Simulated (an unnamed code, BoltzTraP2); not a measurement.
# TlCuI2 (invented, alpha-NaFeO2 type): band edges, effective masses and transport, part 2 of 4

Aim: where do the bands of TlCuI2 (invented, alpha-NaFeO2 type) have their extrema, how heavy are electrons and holes, and what Seebeck coefficient follows?

unnamed code; DFT PBEsol, scalar-relativistic, plane waves, PAW.

So far, gap on the ground-state mesh (eV): step 2 (a first look on a coarse mesh) 1.17; step 3 (relaxing cell and atoms) 0.742. The relaxed cell has a = 4.137, c = 23.672 Å (conventional setting).

### 4. Relaxation

Gaps and masses hang on the geometry, which is therefore relaxed at this level first.

File input.yaml:

```yaml
crystal:
  lattice:
    - [2.0682618124, 1.1941115142, 7.8908233089]
    - [-2.0682618124, 1.1941115142, 7.8908233089]
    - [0.0, -2.3882230283, 7.8908233089]
  atoms:
    - { symbol: Cu, position: [1.0, 0.0, 0.0] }
    - { symbol: Tl, position: [0.5, 0.5, 0.5] }
    - { symbol: I, position: [0.2698505899, 0.2698505899, 0.2698505899] }
    - { symbol: I, position: [0.7301494101, 0.7301494101, 0.7301494101] }
kpoints:
  mp_grid: { grid: [9, 9, 9] }
hamiltonian:
  xc: pbesol
scf:
  occupations: { method: gaussian, width: 0.02 }
output:
  forces: true
  stress: true
  eigenvalues: true
  write_density: true
  write_potential: true
  elf: true
  volumetric_format: npy
relax:
  adjacent_minimum: "off"
  f_tol: 0.005
  max_steps: 80
  cell: { stress_tol: 0.05 }
```

Started as:

```console
$ dft run input.yaml --threads 2 --pin off --max-ram 5120MiB --backend cpu --events-out ev --progress --plain --runs-dir out
```

Numbers of over 12 decimals in the logs are rounded to 6 here.

The log of the run:

```text
[...]
Crystal: 4 atoms, lattice volume = 116.929 Å³
Basis set: ecut = 420 eV, 2253 PW (Γ), FFT grids on a1−a2, a2, −a2+a3, exchange–correlation on 60×120×60 points (8 copies of the dense FFT grid, shifted against one another)
Bands: 40, of which v1, the nominal top of the filled ones, is band 33 counted from 1 (32 counted from 0)
Symmetry: 12 space group operations
[...]
k-points: 85 of 729
[...]
SCF iter   1: F=—  HF=-32749.911261 eV  |F-HF|=—  |Δ(HF+E_count)|=         —  Δρ=6.90e-3  dr2=3.53e-2  ethr=1.77e-3  ⟨swp⟩=8.0  Hψ=15052  notcnv=0  defer=1
[...]
SCF iter   8: F=-32749.901839 eV  HF=-32749.901839 eV  |F-HF|=2.23e-8  |Δ(HF+E_count)|=   3.17e-8  Δρ=4.49e-6  dr2=3.58e-8  ethr=1.52e-10  ⟨swp⟩=14.7  Hψ=25275  notcnv=0
SCF 1 converged in 8 iterations: F = -32749.901839 eV  dr2 = 3.58e-8
[...]
relax step   1: F+E_penalty+E_count = -32749.90183919 eV  Δ(F+E_penalty+E_count) = +0.000e0 eV  max|allowed force component| = 1.500e-2 eV/Å  Δτ_max = 0.0000 Å  P = +0.034 GPa  Ω = 116.929 Å³  (8 SCF iters, dr2 threshold 1.00e-7 eV, accepted)
Crystal: 4 atoms, lattice volume = 117.064 Å³
[...]
SCF iter   6: F=-32749.901846 eV  HF=-32749.901846 eV  |F-HF|=3.24e-10  |Δ(HF+E_count)|=   2.49e-9  Δρ=1.80e-6  dr2=4.41e-9  ethr=2.13e-11  ⟨swp⟩=9.1  Hψ=21630  notcnv=0
the search or the solves at the SCF's close seem to have found levels that the self-consistency loop had missed (the run counts 1). By its estimate they hold under 1e-12 electrons; where the run keeps them, the occupations were computed again with them
SCF 2 converged in 6 iterations: F = -32749.901846 eV  dr2 = 4.41e-9
relax step   2: F+E_penalty+E_count = -32749.90184551 eV  Δ(F+E_penalty+E_count) = -6.319e-6 eV  max|allowed force component| = 9.736e-3 eV/Å  Δτ_max = 0.0042 Å  P = +0.015 GPa  Ω = 117.064 Å³  energy of the carried Pulay correction = -3.285e-5 eV  (6 SCF iters, dr2 threshold 1.41e-8 eV, accepted)
Crystal: 4 atoms, lattice volume = 117.061 Å³
[...]
SCF iter   6: F=-32749.901864 eV  HF=-32749.901864 eV  |F-HF|=2.80e-10  |Δ(HF+E_count)|=  2.33e-10  Δρ=8.16e-7  dr2=8.33e-10  ethr=8.98e-12  ⟨swp⟩=8.5  Hψ=19311  notcnv=0
SCF 3 converged in 6 iterations: F = -32749.901864 eV  dr2 = 8.33e-10
relax step   3: F+E_penalty+E_count = -32749.90186410 eV  Δ(F+E_penalty+E_count) = -1.859e-5 eV  max|allowed force component| = 5.678e-4 eV/Å  Δτ_max = 0.0014 Å  P = +0.007 GPa  Ω = 117.061 Å³  energy of the carried Pulay correction = -3.216e-5 eV  (6 SCF iters, dr2 threshold 5.92e-9 eV, accepted)
[...]
SCF iter   1: F=—  HF=-32749.901859 eV  |F-HF|=—  |Δ(HF+E_count)|=         —  Δρ=6.72e-5  dr2=1.13e-7  ethr=3.22e-7  ⟨swp⟩=3.3  Hψ=23851  notcnv=0
eigensolver tolerance schedule: the retry pair's looser diagonalisation over-reported the residual by 1881.52 of it (diagonalisation noise at 0.24 of the residual, at the tolerance the schedule requests for it); recorded, not acted on — ethr = c·dr2/N_el stays at c = 1.0e-1
[...]
SCF iter   2: F=—  HF=-32749.901884 eV  |F-HF|=—  |Δ(HF+E_count)|=   2.43e-5  Δρ=3.40e-5  dr2=2.81e-8  ethr=1.71e-10  ⟨swp⟩=2.9  Hψ=6876  notcnv=0
[...]
SCF iter   5: F=-32749.901893 eV  HF=-32749.901893 eV  |F-HF|=3.64e-12  |Δ(HF+E_count)|=   1.68e-9  Δρ=1.24e-7  dr2=1.80e-11  ethr=1.00e-12  ⟨swp⟩=7.4  Hψ=16589  notcnv=0
SCF 4 converged in 5 iterations: F = -32749.901893 eV  dr2 = 1.80e-11
relax step   4: F+E_penalty+E_count = -32749.90189306 eV  Δ(F+E_penalty+E_count) = -2.896e-5 eV  max|allowed force component| = 5.512e-4 eV/Å  Δτ_max = 0.0000 Å  P = +0.007 GPa  Ω = 117.061 Å³  stress off target by 1.08e-2 GPa  SCF on the basis re-selected at this cell (its energy is not comparable with the rows above)  (5 SCF iters)
basis re-selected at this cell: Δ(F+E_penalty+E_count) = -2.896e-5 eV, ΔP = -0.000 GPa vs the last step (what re-selecting the basis moved, of the pressure what is left beyond the Pulay correction that the steps carried, after the strain that the cell walked since its last selection, with what the two solves' SCF thresholds leave and, on support functions, any second-order correction that the steps lacked; it is no m [...]
SCF converged after 5 iterations
Free energy (F): -32749.901893 eV
[...]
Internal energy: -32749.901893 eV  (E = F + TS)
E sigma→0 (E₀):  -32749.901893 eV
Fermi energy:    9.088064 eV
[...]
--- Forces (eV/Å), atoms counted from 1 ---
  atom   1  Cu     0.00000000     0.00000000    -0.00000000
  atom   2  Tl     0.00000000     0.00000000     0.00000000
  atom   3  I      0.00000000    -0.00000000    -0.00055121
  atom   4  I     -0.00000000     0.00000000     0.00055121
  max |Σ_I F_I| component: 2.17e-19 eV/Å
--- Stress (GPa, compression-positive) ---
        0.004981       0.000000       0.000000
        0.000000       0.004981       0.000000
        0.000000       0.000000       0.010818
  P = ⅓ Tr σ = 0.0069 GPa (0.069 kbar)
--- Band table (eV; the first three rows and the last of 85) ---
  k-point 0: bands = [... 29 lower, 7.2472, 7.4495, 8.6410, 8.6410, 11.6199, 12.4393, 13.0640, 13.0640, ... 3 higher]
  k-point 1: bands = [... 29 lower, 7.4286, 7.7403, 8.3117, 8.5589, 11.7962, 12.1137, 13.2090, 13.4082, ... 3 higher]
  k-point 2: bands = [... 29 lower, 7.4624, 7.5430, 8.3797, 8.4242, 11.1100, 11.6061, 13.2034, 13.2868, ... 3 higher]
  k-point 84: bands = [... 29 lower, 7.4831, 7.8862, 8.5700, 8.6913, 11.2273, 12.5665, 12.8186, 13.2636, ... 3 higher]
--- Relaxed structure (3 steps of the walk, 3 accepted, 1 SCFs on fresh bases) ---
[...]
cell:  # Å, volume = 117.0612 Å³
    - [2.069092, 1.194591, 7.893373]
    - [-2.069092, 1.194591, 7.893373]
    - [0, -2.389182, 7.893373]
  atoms:
    - { symbol: Cu, position: [1.0, 0.0, -5.551115123125783e-17] }
    - { symbol: Tl, position: [0.500000, 0.500000, 0.500000] }
    - { symbol: I, position: [0.269969, 0.269969, 0.269969] }
    - { symbol: I, position: [0.730031, 0.730031, 0.730031] }
```

Run time: 28 s. Hardware: 2 threads of Intel Xeon 6975P-C (Granite Rapids), shared host; peak memory 0.65 GiB.

Little changed from the start: no atom moved by 0.005 Å and no cell edge by 0.1 %.

Numbers from this step:

```
free energy                         : -32749.9019 eV
pressure                            : 0.006927 GPa
energy per atom                     : -8187.4755 eV
volume per atom                     : 29.27 Å³
VBM k                               : 0.4444, 0.4444, -0.4444
CBM k                               : 0, 0.4444, 0.4444
gap on the ground-state mesh        : 0.7935 eV
direct gap on the ground-state mesh : 0.9510 eV
```

Electrostatic potential energy in the ac plane of the conventional cell at fractional y = 0.000, with atoms of Cu and Tl and I within 0.2 Å of it. With pseudopotentials it is smooth inside the atoms' cores, unlike the true potential.

Ten even steps from '0' (-29 eV) to '9' (13 eV), each cell a mean:
```
23589999999742
99999888899999
99999999999999
99999888899999
99999988899999
66689999998766
98458999997469
66789999999876
99999988999999
99999888899999
88999999999988
00268999997410
01368999998521
99999999999999
99999888899999
99999999999999
66689999998766
98458999997469
66789999999876
99999888899999
99999988899999
99999999999999
99999888899999
01489999998621
```
Columns run along a (4.1 Å; values clipped at the 3rd and 97th percentile), rows up along c (23.7 Å), edges of the conventional cell, whose origin can differ from the input's. Atoms in or near the plane, at fractional coordinates: Cu at (0.00, 0.00), Tl at (0.00, 0.50), I at (0.00, 0.27), I at (0.00, 0.73).

Valence density in the ac plane of the conventional cell at fractional y = 0.000, with atoms of Cu and Tl and I within 0.2 Å of it. It is the smooth field of the valence electrons, not physical close to the nuclei.

Ten steps, logarithmic in the rise over the least value, from '_' (0 e/Å³) to '@' (25 e/Å³), each cell a mean:
```
%%**--....__......__..::++##
________............________
______________..____________
____________......__________
____________....____________
==--::....__________..::--==
%%##++::..________..::--**%%
--::......__________....::::
__________..........________
________............________
....____________________....
**++==::..__________..--++**
++++--::..__________..--==++
____________....____________
________............________
__________........__________
==--::....__________..::--==
%%##++::..________..::--**%%
--::::..____________....::--
____________......__________
____________......__________
____________......__________
________............________
@@##==....__________..::**@@
```
Columns run along a (4.1 Å), rows up along c (23.7 Å), edges of the conventional cell, whose origin can differ from the input's. Atoms in or near the plane, at fractional coordinates: Cu at (0.00, 0.00), Tl at (0.00, 0.50), I at (0.00, 0.27), I at (0.00, 0.73).

ELF in the ac plane of the conventional cell at fractional y = 0.000, with atoms of Cu and Tl and I within 0.2 Å of it. It is the smooth field of the valence electrons, not physical close to the nuclei.

Values, 24 rows by 14 columns, each cell a mean:
```
0.38 0.27 0.18 0.17 0.25 0.35 0.40 0.41 0.38 0.30 0.20 0.16 0.21 0.33
0.09 0.11 0.17 0.33 0.53 0.65 0.68 0.69 0.68 0.62 0.44 0.24 0.12 0.09
0.02 0.03 0.07 0.15 0.25 0.32 0.37 0.37 0.35 0.29 0.20 0.11 0.05 0.02
0.02 0.03 0.06 0.13 0.21 0.26 0.29 0.29 0.28 0.24 0.17 0.10 0.04 0.02
0.30 0.26 0.20 0.16 0.19 0.24 0.28 0.29 0.27 0.22 0.18 0.18 0.23 0.28
0.58 0.61 0.64 0.60 0.46 0.24 0.10 0.08 0.15 0.34 0.54 0.63 0.63 0.59
0.31 0.35 0.54 0.65 0.65 0.42 0.16 0.10 0.26 0.55 0.67 0.62 0.46 0.30
0.56 0.55 0.52 0.44 0.30 0.18 0.13 0.13 0.14 0.22 0.37 0.49 0.55 0.56
0.09 0.08 0.10 0.16 0.25 0.33 0.36 0.36 0.35 0.30 0.21 0.13 0.09 0.09
0.03 0.04 0.13 0.32 0.54 0.66 0.69 0.70 0.68 0.61 0.44 0.23 0.08 0.03
0.24 0.22 0.18 0.18 0.24 0.35 0.45 0.47 0.41 0.30 0.21 0.18 0.20 0.23
0.17 0.23 0.36 0.37 0.29 0.17 0.08 0.07 0.11 0.23 0.33 0.38 0.30 0.18
0.23 0.28 0.36 0.34 0.25 0.16 0.10 0.09 0.11 0.20 0.30 0.37 0.33 0.25
0.18 0.16 0.15 0.20 0.31 0.44 0.54 0.56 0.50 0.38 0.24 0.16 0.15 0.17
0.02 0.05 0.13 0.32 0.52 0.64 0.67 0.68 0.67 0.60 0.44 0.22 0.07 0.03
0.16 0.14 0.13 0.15 0.21 0.26 0.28 0.28 0.27 0.23 0.18 0.14 0.13 0.15
0.55 0.57 0.58 0.52 0.38 0.21 0.13 0.12 0.16 0.28 0.45 0.56 0.58 0.56
0.30 0.34 0.54 0.66 0.66 0.43 0.15 0.09 0.26 0.56 0.68 0.62 0.46 0.29
0.62 0.63 0.61 0.53 0.37 0.20 0.11 0.10 0.13 0.27 0.45 0.58 0.63 0.63
0.20 0.17 0.14 0.15 0.21 0.27 0.31 0.32 0.30 0.24 0.18 0.13 0.15 0.19
0.02 0.03 0.06 0.11 0.18 0.23 0.26 0.26 0.25 0.21 0.15 0.08 0.04 0.02
0.03 0.04 0.09 0.19 0.32 0.41 0.45 0.46 0.44 0.37 0.26 0.14 0.06 0.03
0.11 0.11 0.16 0.31 0.52 0.65 0.68 0.68 0.67 0.59 0.43 0.24 0.14 0.11
0.51 0.34 0.19 0.15 0.19 0.27 0.30 0.31 0.29 0.24 0.17 0.16 0.25 0.44
```
Columns run along a (4.1 Å), rows up along c (23.7 Å), edges of the conventional cell, whose origin can differ from the input's. Atoms in or near the plane, at fractional coordinates: Cu at (0.00, 0.00), Tl at (0.00, 0.50), I at (0.00, 0.27), I at (0.00, 0.73).

### 5. Tighter thresholds

The runs that follow take small differences, which need a base closer to rest than an ordinary relaxation gives.

File input.yaml:

```yaml
crystal:
  lattice:
    - [2.0690919067, 1.1945907693, 7.8933730883]
    - [-2.0690919067, 1.1945907693, 7.8933730883]
    - [0.0, -2.3891815386, 7.8933730883]
  atoms:
    - { symbol: Cu, position: [1.0, 0.0, 0.0] }
    - { symbol: Tl, position: [0.5, 0.5, 0.5] }
    - { symbol: I, position: [0.2699691377, 0.2699691377, 0.2699691377] }
    - { symbol: I, position: [0.7300308623, 0.7300308623, 0.7300308623] }
kpoints:
  mp_grid: { grid: [9, 9, 9] }
hamiltonian:
  xc: pbesol
scf:
  occupations: { method: fixed }
output:
  forces: true
  stress: true
  eigenvalues: true
relax:
  adjacent_minimum: "off"
  f_tol: 0.001
  max_steps: 60
  cell: { stress_tol: 0.01 }
```

The log of the run:

```text
[...]
Crystal: 4 atoms, lattice volume = 117.061 Å³
Basis set: ecut = 420 eV, 2253 PW (Γ), FFT grids on a1−a3, a2−a3, a3, exchange–correlation on 60×60×120 points (8 copies of the dense FFT grid, shifted against one another)
Bands: 40, of which v1, the nominal top of the filled ones, is band 33 counted from 1 (32 counted from 0)
Symmetry: 12 space group operations
[...]
--- Relaxed structure (2 steps of the walk, 2 accepted, 1 SCFs on fresh bases) ---
[...]
cell:  # Å, volume = 117.0807 Å³
    - [2.069116, 1.194605, 7.894504]
    - [-2.069116, 1.194605, 7.894504]
    - [0, -2.389210, 7.894504]
  atoms:
    - { symbol: Cu, position: [1.0, 0.0, -5.551115123125783e-17] }
    - { symbol: Tl, position: [0.500000, 0.500000, 0.500000] }
    - { symbol: I, position: [0.269962, 0.269962, 0.269962] }
    - { symbol: I, position: [0.730038, 0.730038, 0.730038] }
[key lines of the parts left out:]
SCF converged after 5 iterations
Free energy (F): -32749.901894 eV
Fermi energy:    8.688716 eV
P = ⅓ Tr σ = -0.0004 GPa (-0.004 kbar)
```

Run time: 20 s. Hardware: 2 threads; peak memory 0.64 GiB.

Little changed from the start: no atom moved by 0.005 Å and no cell edge by 0.1 %.

This step gave:

```yaml
pressure: -4.21e-4 GPa
direct_gap_on_the_ground_state_mesh: 0.9508 eV
```

### 6. Band mesh and path

Transport needs the bands over the whole zone. They are solved at fixed density on 18×18×18 points, with empty bands.

File input.yaml:

```yaml
crystal:
  lattice:
    - [2.069116213, 1.1946048025, 7.8945038788]
    - [-2.069116213, 1.1946048025, 7.8945038788]
    - [0.0, -2.3892096051, 7.8945038788]
  atoms:
    - { symbol: Cu, position: [1.0, 0.0, 0.0] }
    - { symbol: Tl, position: [0.5, 0.5, 0.5] }
    - { symbol: I, position: [0.2699624225, 0.2699624225, 0.2699624225] }
    - { symbol: I, position: [0.7300375775, 0.7300375775, 0.7300375775] }
kpoints:
  mp_grid: { grid: [9, 9, 9] }
  band_path:
    path:
      - [[0.0, 0.0, 0.0], [0.5, 0.5, 0.5], [0.81806796, 0.18193204, 0.5]]
      - [[0.5, -0.18193204, 0.18193204], [0.5, 0.0, 0.0], [0.0, 0.0, 0.0], [0.34096602, -0.34096602, 0.0]]
      - [[0.65903398, 0.0, 0.34096602], [0.5, 0.0, 0.5], [0.0, 0.0, 0.0]]
    npoints: 8
hamiltonian:
  xc: pbesol
scf:
  occupations: { method: gaussian, width: 0.01 }
  n_extra_bands: 10
output:
  eigenvalues: true
  boltztrap: { nscf_kmesh: [18, 18, 18] }
checkpoint:
  read: start.run
  write: ck
  compress: false
  write_wavefunctions: false
  write_every: 100000
```

The log of the run:

```text
Warning: checkpoint.read: basis.xc_grid differs: saved 2, current 1 (points along each axis for each point of the dense box; where the key is left out runs that use forces, runs that use the stress, dielectric runs by a finite field, finite-displacement phonons, runs of phonons.displacement_patterns under a GGA or a meta-GGA, phonons by method: dfpt, dielectric runs by the response, runs on support functions, runs on [...]
[...]
Crystal: 4 atoms, lattice volume = 117.081 Å³
Basis set: ecut = 420 eV, 2253 PW (Γ), FFT grids on a1−a3, a2−a3, a3
Bands: 43, of which v1, the nominal top of the filled ones, is band 33 counted from 1 (32 counted from 0)
Symmetry: 12 space group operations
[...]
k-points: 85 of 729
[...]
SCF iter   3: F=-32749.901895 eV  HF=-32749.901895 eV  |F-HF|=2.55e-11  |Δ(HF+E_count)|=  1.67e-10  Δρ=2.74e-7  dr2=5.98e-11  ethr=1.00e-12  ⟨swp⟩=1.0  Hψ=8385  notcnv=0
SCF 1 converged in 3 iterations: F = -32749.901895 eV  dr2 = 5.98e-11
[...]
NSCF: frozen V_eff on 59 k-points
[...]
SCF converged after 3 iterations
Free energy (F): -32749.901895 eV
[...]
Internal energy: -32749.901895 eV  (E = F + TS)
E sigma→0 (E₀):  -32749.901895 eV
Fermi energy:    9.085445 eV
[...]
--- Band table (eV; the first three rows and the last of 85) ---
  k-point 0: bands = [... 29 lower, 7.2453, 7.4475, 8.6387, 8.6387, 11.6177, 12.4365, 13.0623, 13.0623, ... 6 higher]
  k-point 1: bands = [... 29 lower, 7.4268, 7.7383, 8.3093, 8.5566, 11.7939, 12.1113, 13.2071, 13.4056, ... 6 higher]
  k-point 2: bands = [... 29 lower, 7.4607, 7.5411, 8.3773, 8.4219, 11.1074, 11.6037, 13.2007, 13.2844, ... 6 higher]
  k-point 84: bands = [... 29 lower, 7.4812, 7.8834, 8.5677, 8.6887, 11.2245, 12.5646, 12.8165, 13.2615, ... 6 higher]
```

The job ended after 31 s (2 threads; peak memory 1.4 GiB; 61 s of CPU time).

The electronic bands at the labelled points (eV, zero at the Fermi level of the run; v1 is the highest filled band, c1 the lowest empty one):

| point | v4 | v3 | v2 | v1 | c1 | c2 | c3 | c4 |
| --- | --- | --- | --- | --- | --- | --- | --- | --- |
| Γ | -1.84 | -1.64 | -0.45 | -0.45 | 2.53 | 3.35 | 3.98 | 3.98 |
| halfway | -1.81 | -1.45 | -0.48 | -0.48 | 2.11 | 3.26 | 4.20 | 4.20 |
| T | -1.71 | -0.68 | -0.51 | -0.51 | 1.49 | 3.24 | 4.65 | 4.65 |
| halfway | -1.62 | -1.42 | -1.03 | -0.82 | 2.02 | 2.46 | 3.60 | 4.23 |
| H2 | -1.71 | -1.67 | -1.20 | -0.86 | 0.83 | 1.68 | 3.35 | 3.84 |
| jump to H0 | -1.71 | -1.67 | -1.20 | -0.86 | 0.83 | 1.68 | 3.35 | 3.84 |
| halfway | -1.74 | -1.73 | -1.22 | -0.53 | 1.33 | 1.87 | 2.42 | 4.29 |
| L | -1.79 | -1.75 | -1.29 | -0.77 | 0.71 | 1.80 | 3.81 | 3.94 |
| halfway | -1.64 | -1.57 | -0.69 | -0.68 | 1.90 | 2.17 | 4.16 | 4.16 |
| Γ | -1.84 | -1.64 | -0.45 | -0.45 | 2.53 | 3.35 | 3.98 | 3.98 |
| halfway | -1.65 | -1.63 | -0.86 | -0.43 | 1.66 | 2.73 | 3.12 | 3.51 |
| S0 | -1.70 | -1.68 | -1.20 | -0.81 | 1.01 | 1.45 | 3.40 | 3.77 |
| jump to S2 | -1.70 | -1.68 | -1.20 | -0.81 | 1.01 | 1.45 | 3.40 | 3.77 |
| halfway | -1.77 | -1.65 | -1.07 | -0.82 | 0.73 | 1.68 | 3.38 | 3.56 |
| F | -1.79 | -1.75 | -0.71 | -0.54 | 0.33 | 2.60 | 2.62 | 3.03 |
| halfway | -1.64 | -1.32 | -1.18 | -0.66 | 1.39 | 3.06 | 3.88 | 4.00 |
| Γ | -1.84 | -1.64 | -0.45 | -0.45 | 2.53 | 3.35 | 3.98 | 3.98 |

The path shows an indirect gap of 0.74 eV (valence top between T and H2, conduction bottom at F). The least direct gap is 0.87 eV.

### 7. Search between mesh points

An extremum need not lie on a mesh point. Small steps around each candidate give slope and curvature, and a Newton step moves towards the true extremum.

input.yaml, the sections that differ from step 6:

```yaml
kpoints:
  mp_grid: { grid: [9, 9, 9] }
output:
  eigenvalues: true
  eigenstates:
    kpoints:
      - [0.388888889, 0.388888889, -0.5]
      - [0.405108971, 0.372668807, -0.5]
      - [0.398253558, 0.398253558, -0.518729338]
      - [0.450774974, 0.450774974, -0.438113915]
      - [0.40698004, 0.38404138, -0.513243642]
      - [0.393736398, 0.370797738, -0.486756358]
      - [0.444118289, 0.421179629, -0.45623993]
      - [0.356598149, 0.333659488, -0.54376007]
      [... 30 more points cut here ...]
# crystal, hamiltonian, scf, checkpoint: as in step 6
```

The log of the run:

```text
[...]
Crystal: 4 atoms, lattice volume = 117.081 Å³
Basis set: ecut = 420 eV, 2253 PW (Γ), FFT grids on a1−a3, a2−a3, a3
Bands: 43, of which v1, the nominal top of the filled ones, is band 33 counted from 1 (32 counted from 0)
Symmetry: 12 space group operations
[...]
k-points: 85 of 729
[...]
SCF iter   3: F=-32749.901895 eV  HF=-32749.901895 eV  |F-HF|=2.55e-11  |Δ(HF+E_count)|=  1.67e-10  Δρ=2.74e-7  dr2=5.98e-11  ethr=1.00e-12  ⟨swp⟩=1.0  Hψ=8385  notcnv=0
SCF 1 converged in 3 iterations: F = -32749.901895 eV  dr2 = 5.98e-11
[...]
SCF converged after 3 iterations
Free energy (F): -32749.901895 eV
[...]
Internal energy: -32749.901895 eV  (E = F + TS)
E sigma→0 (E₀):  -32749.901895 eV
Fermi energy:    9.085445 eV
[...]
--- Band table (eV; the first three rows and the last of 85) ---
  k-point 0: bands = [... 29 lower, 7.2453, 7.4475, 8.6387, 8.6387, 11.6177, 12.4365, 13.0623, 13.0623, ... 6 higher]
  k-point 1: bands = [... 29 lower, 7.4268, 7.7383, 8.3093, 8.5566, 11.7939, 12.1113, 13.2071, 13.4056, ... 6 higher]
  k-point 2: bands = [... 29 lower, 7.4607, 7.5411, 8.3773, 8.4219, 11.1074, 11.6037, 13.2007, 13.2844, ... 6 higher]
  k-point 84: bands = [... 29 lower, 7.4812, 7.8834, 8.5677, 8.6887, 11.2245, 12.5646, 12.8165, 13.2615, ... 6 higher]
```

Run time: 6.8 s. Hardware: 2 threads; peak memory 0.61 GiB.

[end of part 2 of 4]

[Launcher and loader lines and one remark on files are left out of these logs.]

[Logs are printed without paths, hosts, clocks, repeated set-up lines and the standing remarks that a program may print on its own settings, such as how far it seeks lower states.]

[Hosts, paths, dates, database ids (printed as entryN), source tags and the programs' standing remarks are cut or masked in the printed files.]
